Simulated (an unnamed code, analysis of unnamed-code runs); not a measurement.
# The substitutional impurity Tl_Ba in BaO (Fm-3m) at charge −1, part 2 of 2

How does the lattice of BaO (Fm-3m) respond to Tl_Ba at charge −1, and which states lie at the filling edge? The model is a cell of 64 host atoms with 1 Ba taken out and 1 Tl put in.

unnamed code; plane-wave PAW DFT, LDA; relaxation and single points of a defect supercell at fixed charge in a uniform background.

So far: The structure; Relaxation, LDA.

## (3) Single point

Level of this step: plane-wave PAW DFT, LDA; single point of a charged defect supercell on the structure relaxed with LDA (unnamed code).

Defect states can disperse in a cell of this size, so the energy is taken again at a 2×2×2 shifted mesh, on the relaxed structure. This run also reports how far each state near the gap is spread.

The sampling is now a 2×2×2 shifted mesh.

Contents of qm1.point/input.yaml:

```yaml
crystal:
  checkpoint: "../qm1.relax_smeared.run"
  host: checkpoint
total_charge: -1
basis:
  ecutwfc: 420
  xc_grid: 2
hamiltonian:
  xc: lda
kpoints:
  mp_grid: { grid: [2, 2, 2], shift: [0.5, 0.5, 0.5] }
scf:
  occupations: { method: fermi_dirac, width: 0.01 }
  max_iter: 100
output:
  forces: true
  eigenvalues: true
  charged_corrections:
    epsilon: 4.31
    static_epsilon: 77.09
    defect_position: [0.5, 0.5, 0.5]
  eigenstates: { localisation: true }
  populations: true
  band_densities: [{ bands: [v1, v1] }, { bands: [c1, c1] }]
  write_density: true
  write_potential: true
  volumetric_format: npy
checkpoint:
  write: "../qm1.point.run"
  compress: false
  write_wavefunctions: false
  write_every: 100000
```

Run with:

```bash
> dft run input.yaml --threads 4 --pin off --max-ram 14131MiB --backend cpu --events-out ev --progress --plain --runs-dir out
```

Numbers of over 12 decimals in the logs are rounded to 6 here.

Log:

```text
[...]
crystal.checkpoint: the structure is that of <dir>, a `relax` run, at its step 12: its result, under lda at a charge of -1 e; 64 atoms read, 0 with a starting moment; no density is read with it (checkpoint.read); crystal.structure_sha256 for this input is
[...]
Crystal: 64 atoms, lattice volume = 1283.683 Å³
Basis set: ecut = 420 eV, 25173 PW (Γ), exchange–correlation on 150×150×150 points (8 copies of the dense FFT grid, shifted against one another)
Bands: 322, of which v1, the nominal top of the filled ones, is band 258 counted from 1 (257 counted from 0)
Symmetry: 1 space group operations
[...]
k-points: 4 of 8 (time reversal used)
[...]
SCF iter   1: F=—  HF=-208156.602307 eV  |F-HF|=—  |Δ(HF+E_count)|=         —  Δρ=1.83e-2  dr2=4.56e0  ethr=1.77e-3  ⟨swp⟩=8.0  Hψ=6307  notcnv=0  defer=127
[...]
SCF iter   9: F=-208155.663356 eV  HF=-208155.663356 eV  |F-HF|=6.02e-9  |Δ(HF+E_count)|=   1.36e-8  Δρ=7.62e-7  dr2=9.45e-9  ethr=1.94e-11  ⟨swp⟩=19.0  Hψ=10974  notcnv=0
SCF 1 converged in 9 iterations: F = -208155.663356 eV  dr2 = 9.45e-9
[...]
SCF converged after 9 iterations
Free energy (F): -208155.663356 eV
[...]
Internal energy: -208155.663356 eV  (E = F + TS)
E sigma→0 (E₀):  -208155.663356 eV
Fermi energy:    10.331025 eV
[...]
--- Forces (eV/Å), atoms counted from 1 ---
  atom   1  Ba    -0.17531469     0.17635956     0.17671238
  atom   2  Ba    -0.18940786     0.16603111     0.16675860
  [... 24 atoms left out ...]
  atom  27  Ba    -0.18416072     0.13029804     0.18015181
  atom  28  Ba    -0.18309133     0.18147629     0.13062982
  [... 2 atoms left out ...]
  atom  31  O      0.30009799    -0.00279783    -0.00335635
  [... 14 atoms left out ...]
  atom  46  O      0.03342514     0.03076456    -0.03782705
  [... 6 atoms left out ...]
  atom  53  O      0.03369622    -0.03737580     0.02926378
  [... 3 atoms left out ...]
  atom  57  Tl     0.07822382    -0.07872870    -0.07832471
  atom  58  Ba    -0.12828187     0.18024674     0.18106785
  [... 2 atoms left out ...]
  atom  61  O     -0.00595968     0.00136967    -0.29797703
  atom  62  O     -0.00621407    -0.29843605     0.00130706
  atom  63  O     -0.05616357    -0.03996233    -0.03978522
  [... 1 atom left out ...]
  max |Σ_I F_I| component: 1.62e-5 eV/Å
--- Charged-cell corrections in eV (Makov–Payne, q = -1.000 e, ε = 4.310 of the electrons, 77.090 with the ions) ---
[...]
E_corr1          = +0.436111  (monopole, q²α_M/2εL)
  F Makov-Payne    = n/a  (the rows are of the electrons' constant alone; dft place-levels tells what screens the charge)
[...]
--- Band table (eV) ---
[...]
[... further k-points left out ...]
--- Löwdin populations: 64 sites ---
  site symbol       q [e]
     0     Ba      8.2936
     1     Ba      8.2908
  [... 24 atoms left out ...]
    26     Ba      8.2802
    27     Ba      8.2802
  [... 2 atoms left out ...]
    30      O      7.2912
  [... 14 atoms left out ...]
    45      O      7.1814
  [... 6 atoms left out ...]
    52      O      7.1812
  [... 3 atoms left out ...]
    56     Tl     13.2077
    57     Ba      8.2804
  [... 2 atoms left out ...]
    60      O      7.2941
    61      O      7.2940
    62      O      7.1894
  [... 1 atom left out ...]
  spilling = 0.023542 (of n_electrons = 516.000000)
--- Band densities, each state counted as filled ---
  window                                       electrons  max residual (eV)  cut levels
  bands: [v1, v1]                               2.000000            6.8e-10           0
  bands: [c1, c1]                               2.000000             1.4e-4           0
```

Run time: 2.7 min. Hardware: 4 threads of Arm Neoverse V1, shared host; peak memory 6.8 GiB.

Under LDA at a 2×2×2 shifted mesh the largest force component on this structure is 0.30 eV/Å, so it isn't at rest in these settings.

States next to the filling edge at the first k-point, on the run's own zero (eigenstates.tsv). The participation number counts the atoms that a state is spread over, of 64; bands count from 0.

```
spin  band  energy (eV)  occupation  participation  largest share on  share
both   252        8.514        2.00           34.6               O29   0.05
both   253        8.532        2.00           29.3               O47   0.06
both   254        8.627        2.00           32.6               O39   0.05
both   255        8.635        2.00           34.6               O40   0.06
both   256        8.651        2.00           32.3                O6   0.06
both   257        9.196        2.00            8.1              Tl57   0.20
both   258       11.459        0.00           59.8              Ba58   0.03
both   259       11.481        0.00           58.8              Ba35   0.02
both   260       11.547        0.00           59.5              Ba25   0.02
both   261       11.821        0.00           57.5              Ba28   0.03
both   262       11.875        0.00           57.0              Ba42   0.03
```

Under LDA at the first k-point of a 2×2×2 shifted mesh, the highest filled state is spread over 8 of 64 atoms, and the lowest empty one, 2.26 eV above it, is spread over 60 of 64 atoms.

Valence electrons by atom (Löwdin), nearest atoms first, with the excess over far atoms of the same element, which can also hold differences between inequivalent host sites (the log counts sites from 0):

```
atom  distance from the centre (Å)  electrons  excess
Tl57                          0.24     13.208       -
 O53                          2.68      7.181  -0.139
 O46                          2.68      7.181  -0.139
 O63                          2.71      7.189  -0.131
 O31                          3.04      7.291  -0.029
 O61                          3.06      7.294  -0.026
 O62                          3.06      7.294  -0.026
Ba27                          3.60      8.280  -0.011
```

Smooth density of the highest filled band in the ac plane at fractional y = 0.500, through the centre, with atoms of Ba and O and Tl within 0.45 Å of it.

Values in Å⁻³, 13 rows by 16 columns, each cell a mean:
```
 0.00  0.00  0.00  0.00  0.00  0.00  0.00  0.01  0.01  0.00  0.00  0.00  0.00  0.00  0.00  0.00
 0.00  0.00  0.00  0.00  0.00  0.00  0.00  0.02  0.03  0.00  0.00  0.00  0.00  0.00  0.00  0.00
 0.00  0.00  0.00  0.00  0.00  0.00  0.00  0.09  0.15  0.00  0.00  0.00  0.00  0.00  0.00  0.00
 0.00  0.00  0.00  0.00  0.00  0.00  0.00  0.07  0.11  0.01  0.00  0.00  0.00  0.00  0.00  0.00
 0.00  0.00  0.00  0.00  0.00  0.00  0.00  0.01  0.01  0.00  0.00  0.00  0.00  0.00  0.00  0.00
 0.00  0.00  0.02  0.02  0.03  0.00  0.02  0.05  0.05  0.03  0.00  0.03  0.02  0.01  0.00  0.00
 0.01  0.01  0.07  0.18  0.15  0.01  0.03  0.03 -0.04  0.03  0.01  0.23  0.19  0.05  0.01  0.01
 0.00  0.00  0.01  0.00  0.01  0.00  0.01  0.03  0.02  0.01  0.00  0.01  0.01  0.01  0.00  0.00
 0.00  0.00  0.00  0.00  0.00  0.00  0.00  0.03  0.05  0.00  0.00  0.00  0.00  0.00  0.00  0.00
 0.00  0.00  0.00  0.00  0.00  0.00  0.00  0.11  0.22  0.01  0.00  0.00  0.00  0.00  0.00  0.00
 0.00  0.00  0.00  0.00  0.00  0.00  0.00  0.05  0.09  0.01  0.00  0.00  0.00  0.00  0.00  0.00
 0.00  0.00  0.00  0.00  0.00  0.00  0.00  0.00  0.01  0.00  0.00  0.00  0.00  0.00  0.00  0.00
 0.00  0.00  0.00  0.00  0.00  0.00  0.00  0.00  0.01  0.00  0.00  0.00  0.00  0.00  0.00  0.00
```
Columns run along a (10.9 Å), rows up along c (10.9 Å). Atoms in or near the plane, at fractional coordinates: Ba at (0.01, 0.99), Ba at (0.26, 0.25), O at (0.99, 0.25), O at (0.24, 0.01), Ba at (0.00, 0.49), Ba at (0.27, 0.73), O at (0.99, 0.76), O at (0.22, 0.50), Ba at (0.51, 0.01), Ba at (0.76, 0.24), O at (0.50, 0.25), O at (0.75, 0.01), Tl at (0.51, 0.49), Ba at (0.75, 0.74) and more.

Smooth density of the lowest empty band in the ac plane at fractional y = 0.500, through the centre, with atoms of Ba and O and Tl within 0.45 Å of it.

Values in units of 1e-3 Å⁻³, 13 rows by 16 columns, each cell a mean:
```
0.9 0.6 0.7 1.2 1.2 0.8 0.8 0.9 0.5 0.8 0.8 1.2 1.2 0.7 0.6 1.0
0.5 0.8 1.1 0.7 0.3 0.7 0.6 0.6 0.5 0.5 0.9 0.5 0.4 1.0 0.8 0.5
2.2 0.5 1.0 1.8 0.8 0.9 0.3 3.4 4.4 0.4 0.7 1.2 1.0 1.3 0.3 2.3
2.3 0.4 0.4 0.9 0.9 0.7 0.6 1.4 1.3 0.6 0.7 0.8 0.8 0.7 0.4 2.3
0.5 0.8 0.7 0.7 0.6 0.9 0.7 0.3 0.3 0.8 1.2 0.6 0.8 1.5 0.9 0.3
0.7 0.9 0.4 1.8 1.1 0.4 0.5 0.5 0.4 0.6 0.4 0.8 0.7 1.0 1.7 1.4
0.6 0.5 1.1 5.8 1.9 0.2 0.3 0.8 1.9 0.7 0.3 5.2 3.9 1.0 0.6 0.8
0.6 0.8 0.4 0.5 0.7 0.8 0.7 0.5 0.7 1.2 0.9 0.5 0.3 0.7 1.2 1.0
0.9 0.8 1.0 1.0 0.7 1.3 0.7 0.6 1.0 0.7 1.3 1.0 0.6 1.3 0.7 0.4
2.9 0.3 0.4 0.9 0.7 0.6 0.3 2.6 5.2 0.3 0.4 0.8 0.7 0.6 0.2 1.8
1.1 0.7 1.1 1.3 0.7 1.5 1.0 1.4 1.5 0.5 1.1 1.0 0.9 1.6 0.7 0.7
0.4 0.9 0.6 0.4 0.4 0.8 1.5 1.5 0.5 1.2 0.9 0.3 0.3 0.9 1.4 1.3
0.9 1.0 0.4 3.3 3.3 0.4 0.6 1.3 0.7 0.9 0.4 2.0 2.6 0.4 1.1 2.5
```
Columns run along a (10.9 Å), rows up along c (10.9 Å). Atoms in or near the plane, at fractional coordinates: Ba at (0.01, 0.99), Ba at (0.26, 0.25), O at (0.99, 0.25), O at (0.24, 0.01), Ba at (0.00, 0.49), Ba at (0.27, 0.73), O at (0.99, 0.76), O at (0.22, 0.50), Ba at (0.51, 0.01), Ba at (0.76, 0.24), O at (0.50, 0.25), O at (0.75, 0.01), Tl at (0.51, 0.49), Ba at (0.75, 0.74) and more.

Electrostatic potential energy in the ac plane at fractional y = 0.500, through the centre, with atoms of Ba and O and Tl within 0.45 Å of it. With pseudopotentials it is smooth inside the atoms' cores, unlike the true potential.

Ten even steps from '0' (-34 eV) to '9' (14 eV), each cell a mean:
```
0026996348998410015898324998620
2257999999998753357999999999752
6789999999999988889999999999987
9999998777899986799998767899999
4899975323589830169975222579963
0599862000268820169862000269830
3799862000258986799862000269952
9999974212479999999974212479999
9999998656789999999998767889999
6789999999999998889999999999876
1358985479999852237999756998632
0137940039999600004897101798410
0137962159999500003898202898410
2368998899999741126999888998742
7789999999999987789999999999887
9999987656789999999998766789999
4799963112479974589985212479984
0399851000269820059973000158940
2699852001369951279973000158962
8999975323689998899986322479999
9999998878899998899998777899999
6789999899999865568999999999987
1247995238998521125899536999752
0026982005997310014797001798620
```
Columns run along a (10.9 Å; values clipped at the 3rd and 97th percentile), rows up along c (10.9 Å). Atoms in or near the plane, at fractional coordinates: Ba at (0.01, 0.99), Ba at (0.26, 0.25), O at (0.99, 0.25), O at (0.24, 0.01), Ba at (0.00, 0.49), Ba at (0.27, 0.73), O at (0.99, 0.76), O at (0.22, 0.50), Ba at (0.51, 0.01), Ba at (0.76, 0.24), O at (0.50, 0.25), O at (0.75, 0.01), Tl at (0.51, 0.49), Ba at (0.75, 0.74) and more.

## (4) What came out

```json
{"charge": "−1", "total moment": "none, the run has no spin polarisation", "energy gained in the first finished relaxation of this state as set up": "2.05 eV, from the randomly displaced start", "largest displacement from the ideal sites": "0.35 Å", "neighbours of Tl57": "O 2.55, O 2.55, O 2.58, O 3.19, O 3.21, O 3.21 Å", "move of Tl57 off its site": "0.24 Å", "highest filled state at the first k-point": "spread over 8 of 64 atoms", "lowest empty state at the first k-point": "2.26 eV above it, spread over 60 of 64 atoms"}
```

At charge −1 the cell relaxes by 2.05 eV from its start (a figure that depends in part on that start) in its first finished relaxation; after the last one (LDA) atoms stand up to 0.35 Å from the ideal sites; at the first k-point the highest filled state is spread over 8 of 64 atoms and the lowest empty one lies 2.26 eV above it. The energy fell by 2.052 eV from the randomly displaced start; against the sites as typed, O61 ends farthest off, by 0.35 Å, once the mean shift is taken out. Limits: the static dielectric constant is over ten times the electronic one, which points to a soft mode and may be far too large; LDA makes the gap too small and tends to spread out bound carriers; spin–orbit coupling, which can matter with heavy atoms, is left out; force components of up to 0.30 eV/Å remain in a run at the final settings.

[Logs are printed without paths, hosts, clocks, repeated set-up lines and the standing remarks that a program may print on its own settings, such as how far it seeks lower states.]

[Hosts, paths, dates, database ids (printed as entryN), source tags and the programs' standing remarks are cut or masked in the printed files.]

[A defect's name tells the site on which it was built; relaxed atoms can leave that site.]

[For some hosts the program warned that the k-mesh of the response run may be too coarse for force constants and the static dielectric constant; such warnings are not shown here.]
